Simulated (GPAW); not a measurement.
Entries from a set of simulations; values are calculated unless marked as measured.

## BAs (honeycomb monolayer): G0W0 with GPAW, start to end

The cell holds 2 atoms: 1 B and 1 As. Its edges and angles: a = 3.391 Å, b = 3.391 Å, c = 11.400 Å, α = 90.0°, β = 90.0°, γ = 120.0°. Vacuum lies along c.

```
B As
1.0
     3.39120    0.00000    0.00000
    -1.69560    2.93687    0.00000
     0.00000    0.00000   11.40000
B As
1 1
Direct
  0.33333 0.66667 0.49999
  0.66667 0.33333 0.50001
```

```yaml
method: DFT, PBE, plane waves, PAW (and 1 further level or step)
program: GPAW 26.7.0
settings_of_one_run: cutoff 700 eV, GPAW PAW setups 1.2.1 data release, 9×9×1 k-mesh
cost: 5 runs, 5.2 min in all on 8 MPI ranks of Intel Xeon 6975P-C (Granite Rapids), shared host (the runs of this entry)
notes: Values taken over the cell’s volume include its vacuum. The start is a generated structure, not a measured one. Limits: no spin-orbit coupling. Bands and cutoff are finite, so the gap is not at the basis limit. The miss can reach some tenths of an eV and take either sign; the mesh is an error of its own.
pbe_gap: 0.76 eV, direct
g0w0_gap_on_the_mesh: 1.46 eV
gw_settings: 12×12×1 mesh, 119 bands, screening to 60 eV, full frequency, Hilbert transform
known_limits: not at the basis limit; no spin-orbit coupling
```

G0W0 moves the gap on the mesh from 0.76 eV to 1.46 eV (+0.70 eV), with Z of 0.69 and 0.67 at the edges. Only 2 of the mesh's irreducible points were corrected, so a valley elsewhere could overtake.

[Paths, hosts, dates, memory and timing lines, banners, echoed tables and standing remarks are left out of the program output.]

[Logs are printed without paths, hosts, clocks, repeated set-up lines and the standing remarks that a program may print on its own settings, such as how far it seeks lower states.]

[Runs of the session that timed out or met a known fault of the program may be left out.]

[Hosts, paths, dates, database ids (printed as entryN), source tags and the programs' standing remarks are cut or masked in the printed files.]
